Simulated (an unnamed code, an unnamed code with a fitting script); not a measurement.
# GaN (P6_3mc): converging an RPA energy, part 2 of 4

Wanted: convergence and cost of the RPA correlation energy of GaN (P6_3mc).

unnamed code; EXX+RPA on LDA, plane waves, norm-conserving pseudopotentials.

So far. Step 7 (Response cutoff, 4×4×2 mesh, cutoffs to 240 eV, 401 …): Extrapolated from these cutoffs, the correlation energy is -18.72 eV per atom (fit error 0.09); such a limit moves with the range of cutoffs.

The database entry behind the starting cell differs from later determinations by our own check (about 0.3 % short, ideal inner coordinate), so it need not match the best structure at ambient conditions.

In doubt: RPA on norm-conserving files with a d shell is listed as unsure, so the values of those runs are not to be relied on.

### 8. Bands, 4×4×2 mesh, cutoffs to 160 eV, 18 empty bands

Contents of input.yaml:

```yaml
crystal:
  lattice:
    - [3.18, 0.0, 0.0]
    - [-1.59, 2.75396078, 0.0]
    - [0.0, 0.0, 5.166]
  atoms:
    - { symbol: Ga, position: [0.33333333, 0.66666667, 0.0] }
    - { symbol: Ga, position: [0.66666667, 0.33333333, 0.5] }
    - { symbol: "N", position: [0.33333333, 0.66666667, 0.375] }
    - { symbol: "N", position: [0.66666667, 0.33333333, 0.875] }
kpoints:
  mp_grid: { grid: [4, 4, 2] }
hamiltonian:
  xc: lda
  pseudopotentials: { kind: nc, xc_functional: pbe }
scf:
  occupations: { method: fixed }
  convergence: { dr2_threshold: 1.0e-09 }
output:
  rpa_energy:
    ecut_chi_ladder: [96, 112, 128, 144, 160]
    long_wavelength: optical_limit
    n_empty_bands: 18
basis:
  ecutwfc: 1240.0
  xc_grid: 3
```

Command:

```sh
> dft run input.yaml --threads 8 --pin off --max-ram 18432MiB --backend cpu --events-out ev --progress --plain --runs-dir out
```

The program printed:

```text
[...]
Crystal: 4 atoms, lattice volume = 45.242 Å³
Basis set: ecut = 1240 eV, 4499 PW (Γ), exchange–correlation on 120×120×180 points (27 copies of the dense FFT grid, shifted against one another)
Bands: 22, of which v1, the nominal top of the filled ones, is band 18 counted from 1 (17 counted from 0)
Symmetry: 12 space group operations
[...]
k-points: 8 of 32
[...]
( 0.0000,  0.2500,  0.5000)    0.83376     0.109448           0.074783   0.061177
    ( 0.2500,  0.2500,  0.0000)    0.98792     0.144257           0.095932   0.083805
    ( 0.0000,  0.5000,  0.0000)    1.14075     0.179714           0.114385   0.108392
    ( 0.2500,  0.2500,  0.5000)    1.16009     0.185891           0.117272   0.112720
  core–valence xc dropped  : E_EXX =     -3918.543722 eV   E_EXX+RPA =     -3988.383575 eV
  core–valence xc semilocal: E_EXX =     -4610.069185 eV   E_EXX+RPA =     -4679.909037 eV
[key lines of the parts left out:]
SCF converged after 9 iterations
Free energy (F): -4732.355988 eV
Fermi energy:    10.545975 eV
```

The job ended after 9.2 s (8 threads of Arm Neoverse V2, shared host; peak memory 0.53 GiB).

This step gave:

| Property | Result |
| --- | --- |
| exact exchange energy | -498.5875 eV |
| RPA correlation energy | -69.8399 eV |

Extrapolated from these cutoffs, the correlation energy is -17.46 eV per atom (fit error 0.21); such a limit moves with the range of cutoffs.

### 9. Bands, 4×4×2 mesh, cutoffs to 160 eV, 19 empty bands, volume +5 %

Changes to input.yaml since step 8:

```diff
@@ -2,5 +2,5 @@
   lattice:
-    - [3.18, 0.0, 0.0]
-    - [-1.59, 2.75396078, 0.0]
-    - [0.0, 0.0, 5.166]
+    - [3.2321404147, 0.0, 0.0]
+    - [-1.6160702073, 2.7991157036, 0.0]
+    - [0.0, 0.0, 5.2507035793]
   atoms:
@@ -22,3 +22,3 @@
     long_wavelength: optical_limit
-    n_empty_bands: 18
+    n_empty_bands: 19
 basis:
```

The program printed:

```text
[...]
Crystal: 4 atoms, lattice volume = 47.504 Å³
Basis set: ecut = 1240 eV, 4711 PW (Γ), exchange–correlation on 120×120×192 points (27 copies of the dense FFT grid, shifted against one another)
Bands: 22, of which v1, the nominal top of the filled ones, is band 18 counted from 1 (17 counted from 0)
Symmetry: 12 space group operations
[...]
k-points: 8 of 32
[...]
( 0.0000,  0.2500,  0.5000)    0.82031     0.108562           0.075284   0.060323
    ( 0.2500,  0.2500,  0.0000)    0.97199     0.142963           0.096467   0.082568
    ( 0.0000,  0.5000,  0.0000)    1.12235     0.177903           0.115054   0.106889
    ( 0.2500,  0.2500,  0.5000)    1.14138     0.184053           0.118294   0.111151
  core–valence xc dropped  : E_EXX =     -3918.342349 eV   E_EXX+RPA =     -3988.233314 eV
  core–valence xc semilocal: E_EXX =     -4609.805062 eV   E_EXX+RPA =     -4679.696027 eV
[key lines of the parts left out:]
SCF converged after 9 iterations
Free energy (F): -4732.240737 eV
Fermi energy:    9.765767 eV
```

Wall time 9.5 s (8 threads); peak memory 0.55 GiB.

This step gave:

* exact exchange energy: -496.5441 eV
* RPA correlation energy: -69.8910 eV

Extrapolated from these cutoffs, the correlation energy is -17.47 eV per atom (fit error 0.22); such a limit moves with the range of cutoffs.

### 10. Bands, 4×4×2 mesh, cutoffs to 160 eV, 62 empty bands

Changes to input.yaml since step 9:

```diff
@@ -2,5 +2,5 @@
   lattice:
-    - [3.2321404147, 0.0, 0.0]
-    - [-1.6160702073, 2.7991157036, 0.0]
-    - [0.0, 0.0, 5.2507035793]
+    - [3.18, 0.0, 0.0]
+    - [-1.59, 2.75396078, 0.0]
+    - [0.0, 0.0, 5.166]
   atoms:
@@ -22,3 +22,3 @@
     long_wavelength: optical_limit
-    n_empty_bands: 19
+    n_empty_bands: 62
 basis:
```

The program printed:

```text
[...]
Crystal: 4 atoms, lattice volume = 45.242 Å³
Basis set: ecut = 1240 eV, 4499 PW (Γ), exchange–correlation on 120×120×180 points (27 copies of the dense FFT grid, shifted against one another)
Bands: 22, of which v1, the nominal top of the filled ones, is band 18 counted from 1 (17 counted from 0)
Symmetry: 12 space group operations
[...]
k-points: 8 of 32
[...]
( 0.0000,  0.2500,  0.5000)    0.83376     0.109448           0.089336   0.061240
    ( 0.2500,  0.2500,  0.0000)    0.98792     0.144257           0.116094   0.083896
    ( 0.0000,  0.5000,  0.0000)    1.14075     0.179714           0.142153   0.108515
    ( 0.2500,  0.2500,  0.5000)    1.16009     0.185891           0.147028   0.112848
  core–valence xc dropped  : E_EXX =     -3918.543722 eV   E_EXX+RPA =     -3987.833381 eV
  core–valence xc semilocal: E_EXX =     -4610.069185 eV   E_EXX+RPA =     -4679.358843 eV
[key lines of the parts left out:]
SCF converged after 9 iterations
Free energy (F): -4732.355988 eV
Fermi energy:    10.545975 eV
```

Elapsed: 12 s, on 8 threads; peak memory 0.85 GiB; 82 s of CPU time.

Numbers from this step:

```
exact exchange energy  : -498.5875 eV
RPA correlation energy : -69.2897 eV
```

Extrapolated from these cutoffs, the correlation energy is -17.32 eV per atom (fit error 0.21); such a limit moves with the range of cutoffs.

### 11. Bands, 4×4×2 mesh, cutoffs to 160 eV, 65 empty bands, volume +5 %

Changes to input.yaml since step 10:

```diff
@@ -2,5 +2,5 @@
   lattice:
-    - [3.18, 0.0, 0.0]
-    - [-1.59, 2.75396078, 0.0]
-    - [0.0, 0.0, 5.166]
+    - [3.2321404147, 0.0, 0.0]
+    - [-1.6160702073, 2.7991157036, 0.0]
+    - [0.0, 0.0, 5.2507035793]
   atoms:
@@ -22,3 +22,3 @@
     long_wavelength: optical_limit
-    n_empty_bands: 62
+    n_empty_bands: 65
 basis:
```

The program printed:

```text
[...]
Crystal: 4 atoms, lattice volume = 47.504 Å³
Basis set: ecut = 1240 eV, 4711 PW (Γ), exchange–correlation on 120×120×192 points (27 copies of the dense FFT grid, shifted against one another)
Bands: 22, of which v1, the nominal top of the filled ones, is band 18 counted from 1 (17 counted from 0)
Symmetry: 12 space group operations
[...]
k-points: 8 of 32
[...]
( 0.0000,  0.2500,  0.5000)    0.82031     0.108562           0.089177   0.060375
    ( 0.2500,  0.2500,  0.0000)    0.97199     0.142963           0.115741   0.082644
    ( 0.0000,  0.5000,  0.0000)    1.12235     0.177903           0.141602   0.106991
    ( 0.2500,  0.2500,  0.5000)    1.14138     0.184053           0.146535   0.111256
  core–valence xc dropped  : E_EXX =     -3918.342349 eV   E_EXX+RPA =     -3987.726057 eV
  core–valence xc semilocal: E_EXX =     -4609.805062 eV   E_EXX+RPA =     -4679.188770 eV
[key lines of the parts left out:]
SCF converged after 9 iterations
Free energy (F): -4732.240737 eV
Fermi energy:    9.765767 eV
```

The job ended after 13 s (8 threads; peak memory 0.9 GiB).

Numbers from this step:

- exact exchange energy: -496.5441 eV
- RPA correlation energy: -69.3837 eV

Extrapolated from these cutoffs, the correlation energy is -17.35 eV per atom (fit error 0.21); such a limit moves with the range of cutoffs.

### 12. k mesh, 3×3×2 mesh, cutoffs to 160 eV, 207 empty bands

input.yaml, the sections that differ from step 11:

```yaml
crystal:
  lattice:
    - [3.18, 0.0, 0.0]
    - [-1.59, 2.75396078, 0.0]
    - [0.0, 0.0, 5.166]
  atoms:
    - { symbol: Ga, position: [0.33333333, 0.66666667, 0.0] }
    - { symbol: Ga, position: [0.66666667, 0.33333333, 0.5] }
    - { symbol: "N", position: [0.33333333, 0.66666667, 0.375] }
    - { symbol: "N", position: [0.66666667, 0.33333333, 0.875] }
kpoints:
  mp_grid: { grid: [3, 3, 2] }
output:
  rpa_energy:
    ecut_chi_ladder: [96, 112, 128, 144, 160]
    long_wavelength: optical_limit
    n_empty_bands: 207
# hamiltonian, scf, basis: as in step 11
```

The program printed:

```text
[...]
Crystal: 4 atoms, lattice volume = 45.242 Å³
Basis set: ecut = 1240 eV, 4499 PW (Γ), exchange–correlation on 120×120×180 points (27 copies of the dense FFT grid, shifted against one another)
Bands: 22, of which v1, the nominal top of the filled ones, is band 18 counted from 1 (17 counted from 0)
Symmetry: 12 space group operations
[...]
k-points: 6 of 18
[...]
( 0.0000,  0.3333,  0.0000)    0.76050     0.092206           0.086076   0.051054
    ( 0.0000,  0.3333,  0.5000)    0.97375     0.140240           0.130173   0.081768
    ( 0.3333,  0.3333,  0.0000)    1.31723     0.225032           0.206522   0.141138
    ( 0.3333,  0.3333,  0.5000)    1.45083     0.258858           0.236357   0.167285
  core–valence xc dropped  : E_EXX =     -3918.359956 eV   E_EXX+RPA =     -3987.383816 eV
  core–valence xc semilocal: E_EXX =     -4609.908296 eV   E_EXX+RPA =     -4678.932156 eV
[key lines of the parts left out:]
SCF converged after 9 iterations
Free energy (F): -4732.103626 eV
Fermi energy:    10.611509 eV
```

The job ended after 15 s (8 threads; peak memory 2 GiB; 1.7 min of CPU time).

This step gave:

```yaml
exact_exchange_energy: -498.8607 eV
rpa_correlation_energy: -69.0239 eV
```

Extrapolated from these cutoffs, the correlation energy is -17.26 eV per atom (fit error 0.22); such a limit moves with the range of cutoffs.

### 13. k mesh, 3×3×2 mesh, cutoffs to 160 eV, 218 empty bands, volume +5 %

Changes to input.yaml since step 12:

```diff
@@ -2,5 +2,5 @@
   lattice:
-    - [3.18, 0.0, 0.0]
-    - [-1.59, 2.75396078, 0.0]
-    - [0.0, 0.0, 5.166]
+    - [3.2321404147, 0.0, 0.0]
+    - [-1.6160702073, 2.7991157036, 0.0]
+    - [0.0, 0.0, 5.2507035793]
   atoms:
@@ -22,3 +22,3 @@
     long_wavelength: optical_limit
-    n_empty_bands: 207
+    n_empty_bands: 218
 basis:
```

The program printed:

```text
[...]
Crystal: 4 atoms, lattice volume = 47.504 Å³
Basis set: ecut = 1240 eV, 4711 PW (Γ), exchange–correlation on 120×120×192 points (27 copies of the dense FFT grid, shifted against one another)
Bands: 22, of which v1, the nominal top of the filled ones, is band 18 counted from 1 (17 counted from 0)
Symmetry: 12 space group operations
[...]
k-points: 6 of 18
[...]
( 0.0000,  0.3333,  0.0000)    0.74823     0.091463           0.085593   0.050330
    ( 0.0000,  0.3333,  0.5000)    0.95804     0.138956           0.129338   0.080604
    ( 0.3333,  0.3333,  0.0000)    1.29598     0.222711           0.204979   0.139138
    ( 0.3333,  0.3333,  0.5000)    1.42743     0.256025           0.234493   0.164820
  core–valence xc dropped  : E_EXX =     -3918.163467 eV   E_EXX+RPA =     -3987.533462 eV
  core–valence xc semilocal: E_EXX =     -4609.648919 eV   E_EXX+RPA =     -4679.018914 eV
[key lines of the parts left out:]
SCF converged after 9 iterations
Free energy (F): -4731.991103 eV
Fermi energy:    9.832122 eV
```

The job ended after 17 s (8 threads; peak memory 2.1 GiB; 1.9 min of CPU time).

This step gave:

```
exact exchange energy  : -496.8198 eV
RPA correlation energy : -69.3700 eV
```

Extrapolated from these cutoffs, the correlation energy is -17.34 eV per atom (fit error 0.20); such a limit moves with the range of cutoffs.

### 14. k mesh, 5×5×3 mesh, cutoffs to 160 eV, 207 empty bands

input.yaml, the sections that differ from step 13:

```yaml
crystal:
  lattice:
    - [3.18, 0.0, 0.0]
    - [-1.59, 2.75396078, 0.0]
    - [0.0, 0.0, 5.166]
  atoms:
    - { symbol: Ga, position: [0.33333333, 0.66666667, 0.0] }
    - { symbol: Ga, position: [0.66666667, 0.33333333, 0.5] }
    - { symbol: "N", position: [0.33333333, 0.66666667, 0.375] }
    - { symbol: "N", position: [0.66666667, 0.33333333, 0.875] }
kpoints:
  mp_grid: { grid: [5, 5, 3] }
output:
  rpa_energy:
    ecut_chi_ladder: [96, 112, 128, 144, 160]
    long_wavelength: optical_limit
    n_empty_bands: 207
# hamiltonian, scf, basis: as in step 13
```

The program printed:

```text
[...]
Crystal: 4 atoms, lattice volume = 45.242 Å³
Basis set: ecut = 1240 eV, 4499 PW (Γ), exchange–correlation on 120×120×180 points (27 copies of the dense FFT grid, shifted against one another)
Bands: 22, of which v1, the nominal top of the filled ones, is band 18 counted from 1 (17 counted from 0)
Symmetry: 12 space group operations
[...]
k-points: 10 of 75 (time reversal used)
[...]
( 0.0000,  0.2000,  0.3333)    0.61039     0.064032           0.060096   0.033704
    ( 0.2000,  0.2000,  0.0000)    0.79034     0.099869           0.093261   0.055173
    ( 0.2000,  0.2000,  0.3333)    0.88826     0.121534           0.113178   0.068973
    ( 0.0000,  0.4000,  0.0000)    0.91260     0.126130           0.117309   0.072127
  core–valence xc dropped  : E_EXX =     -3918.562463 eV   E_EXX+RPA =     -3987.623245 eV
  core–valence xc semilocal: E_EXX =     -4610.082034 eV   E_EXX+RPA =     -4679.142817 eV
[key lines of the parts left out:]
SCF converged after 9 iterations
Free energy (F): -4732.407724 eV
Fermi energy:    10.529459 eV
```

It took 59 s on 8 threads; peak memory 2.3 GiB; 6.9 min of CPU time.

Numbers from this step:

| Item | Value |
| --- | --- |
| exact exchange energy | -498.5021 eV |
| RPA correlation energy | -69.0608 eV |

Extrapolated from these cutoffs, the correlation energy is -17.27 eV per atom (fit error 0.22); such a limit moves with the range of cutoffs.

### 15. k mesh, 5×5×3 mesh, cutoffs to 160 eV, 218 empty bands, volume +5 %

Changes to input.yaml since step 14:

```diff
@@ -2,5 +2,5 @@
   lattice:
-    - [3.18, 0.0, 0.0]
-    - [-1.59, 2.75396078, 0.0]
-    - [0.0, 0.0, 5.166]
+    - [3.2321404147, 0.0, 0.0]
+    - [-1.6160702073, 2.7991157036, 0.0]
+    - [0.0, 0.0, 5.2507035793]
   atoms:
@@ -22,3 +22,3 @@
     long_wavelength: optical_limit
-    n_empty_bands: 207
+    n_empty_bands: 218
 basis:
```

The program printed:

```text
[...]
Crystal: 4 atoms, lattice volume = 47.504 Å³
Basis set: ecut = 1240 eV, 4711 PW (Γ), exchange–correlation on 120×120×192 points (27 copies of the dense FFT grid, shifted against one another)
Bands: 22, of which v1, the nominal top of the filled ones, is band 18 counted from 1 (17 counted from 0)
Symmetry: 12 space group operations
[...]
k-points: 10 of 75 (time reversal used)
[...]
( 0.0000,  0.2000,  0.3333)    0.60054     0.063623           0.059855   0.033223
    ( 0.2000,  0.2000,  0.0000)    0.77759     0.099094           0.092776   0.054396
    ( 0.2000,  0.2000,  0.3333)    0.87393     0.120510           0.112515   0.067993
    ( 0.0000,  0.4000,  0.0000)    0.89788     0.125017           0.116583   0.071094
  core–valence xc dropped  : E_EXX =     -3918.360424 eV   E_EXX+RPA =     -3987.533888 eV
  core–valence xc semilocal: E_EXX =     -4609.817153 eV   E_EXX+RPA =     -4678.990617 eV
[key lines of the parts left out:]
SCF converged after 9 iterations
Free energy (F): -4732.293444 eV
Fermi energy:    9.748952 eV
```

Run time: 67 s. Hardware: 8 threads; peak memory 2.6 GiB; 7.8 min of CPU time.

This step gave:

- exact exchange energy: -496.4567 eV
- RPA correlation energy: -69.1735 eV

Extrapolated from these cutoffs, the correlation energy is -17.29 eV per atom (fit error 0.22); such a limit moves with the range of cutoffs.

### 16. Long-wave term, 4×4×2 mesh, cutoffs to 160 eV, 207 empty bands

input.yaml, the sections that differ from step 15:

```yaml
crystal:
  lattice:
    - [3.18, 0.0, 0.0]
    - [-1.59, 2.75396078, 0.0]
    - [0.0, 0.0, 5.166]
  atoms:
    - { symbol: Ga, position: [0.33333333, 0.66666667, 0.0] }
    - { symbol: Ga, position: [0.66666667, 0.33333333, 0.5] }
    - { symbol: "N", position: [0.33333333, 0.66666667, 0.375] }
    - { symbol: "N", position: [0.66666667, 0.33333333, 0.875] }
kpoints:
  mp_grid: { grid: [4, 4, 2] }
output:
  rpa_energy:
    ecut_chi_ladder: [96, 112, 128, 144, 160]
    long_wavelength: neglected
    n_empty_bands: 207
# hamiltonian, scf, basis: as in step 15
```

The program printed:

```text
[...]
Crystal: 4 atoms, lattice volume = 45.242 Å³
Basis set: ecut = 1240 eV, 4499 PW (Γ), exchange–correlation on 120×120×180 points (27 copies of the dense FFT grid, shifted against one another)
Bands: 22, of which v1, the nominal top of the filled ones, is band 18 counted from 1 (17 counted from 0)
Symmetry: 12 space group operations
[...]
k-points: 8 of 32
[...]
( 0.0000,  0.2500,  0.5000)    0.83376     0.109448           0.102092   0.061247
    ( 0.2500,  0.2500,  0.0000)    0.98792     0.144257           0.133873   0.083907
    ( 0.0000,  0.5000,  0.0000)    1.14075     0.179714           0.165844   0.108528
    ( 0.2500,  0.2500,  0.5000)    1.16009     0.185891           0.171569   0.112863
  core–valence xc dropped  : E_EXX =     -3918.976476 eV   E_EXX+RPA =     -3987.878786 eV
  core–valence xc semilocal: E_EXX =     -4610.501938 eV   E_EXX+RPA =     -4679.404248 eV
[key lines of the parts left out:]
SCF converged after 9 iterations
Free energy (F): -4732.355988 eV
Fermi energy:    10.545975 eV
```

Elapsed: 24 s, on 8 threads; peak memory 2.3 GiB.

Numbers from this step:

| Item | Value |
| --- | --- |
| exact exchange energy | -499.0203 eV |
| RPA correlation energy | -68.9023 eV |

Extrapolated from these cutoffs, the correlation energy is -17.23 eV per atom (fit error 0.21); such a limit moves with the range of cutoffs.

### 17. Long-wave term, 4×4×2 mesh, cutoffs to 160 eV, 218 empty bands, volume +5 %

Changes to input.yaml since step 16:

```diff
@@ -2,5 +2,5 @@
   lattice:
-    - [3.18, 0.0, 0.0]
-    - [-1.59, 2.75396078, 0.0]
-    - [0.0, 0.0, 5.166]
+    - [3.2321404147, 0.0, 0.0]
+    - [-1.6160702073, 2.7991157036, 0.0]
+    - [0.0, 0.0, 5.2507035793]
   atoms:
@@ -22,3 +22,3 @@
     long_wavelength: neglected
-    n_empty_bands: 207
+    n_empty_bands: 218
 basis:
```

The program printed:

```text
[...]
Crystal: 4 atoms, lattice volume = 47.504 Å³
Basis set: ecut = 1240 eV, 4711 PW (Γ), exchange–correlation on 120×120×192 points (27 copies of the dense FFT grid, shifted against one another)
Bands: 22, of which v1, the nominal top of the filled ones, is band 18 counted from 1 (17 counted from 0)
Symmetry: 12 space group operations
[...]
k-points: 8 of 32
[...]
( 0.0000,  0.2500,  0.5000)    0.82031     0.108562           0.101548   0.060382
    ( 0.2500,  0.2500,  0.0000)    0.97199     0.142963           0.133041   0.082654
    ( 0.0000,  0.5000,  0.0000)    1.12235     0.177903           0.164650   0.107004
    ( 0.2500,  0.2500,  0.5000)    1.14138     0.184053           0.170382   0.111271
  core–valence xc dropped  : E_EXX =     -3918.766258 eV   E_EXX+RPA =     -3987.759789 eV
  core–valence xc semilocal: E_EXX =     -4610.228971 eV   E_EXX+RPA =     -4679.222502 eV
[key lines of the parts left out:]
SCF converged after 9 iterations
Free energy (F): -4732.240737 eV
Fermi energy:    9.765767 eV
```

It took 27 s on 8 threads; peak memory 2.5 GiB; 3.2 min of CPU time.

Numbers from this step:

| Property | Result |
| --- | --- |
| exact exchange energy | -496.9680 eV |
| RPA correlation energy | -68.9935 eV |

Extrapolated from these cutoffs, the correlation energy is -17.25 eV per atom (fit error 0.21); such a limit moves with the range of cutoffs.

(Part 2 of 4 ends here.)

[Paths, hosts, dates, memory and timing lines, banners, echoed tables and standing remarks are left out of the program output.]

[Logs are printed without paths, hosts, clocks, repeated set-up lines and the standing remarks that a program may print on its own settings, such as how far it seeks lower states.]

[Runs of the session that timed out or met a known fault of the program may be left out.]

[Hosts, paths, dates, database ids (printed as entryN), source tags and the programs' standing remarks are cut or masked in the printed files.]
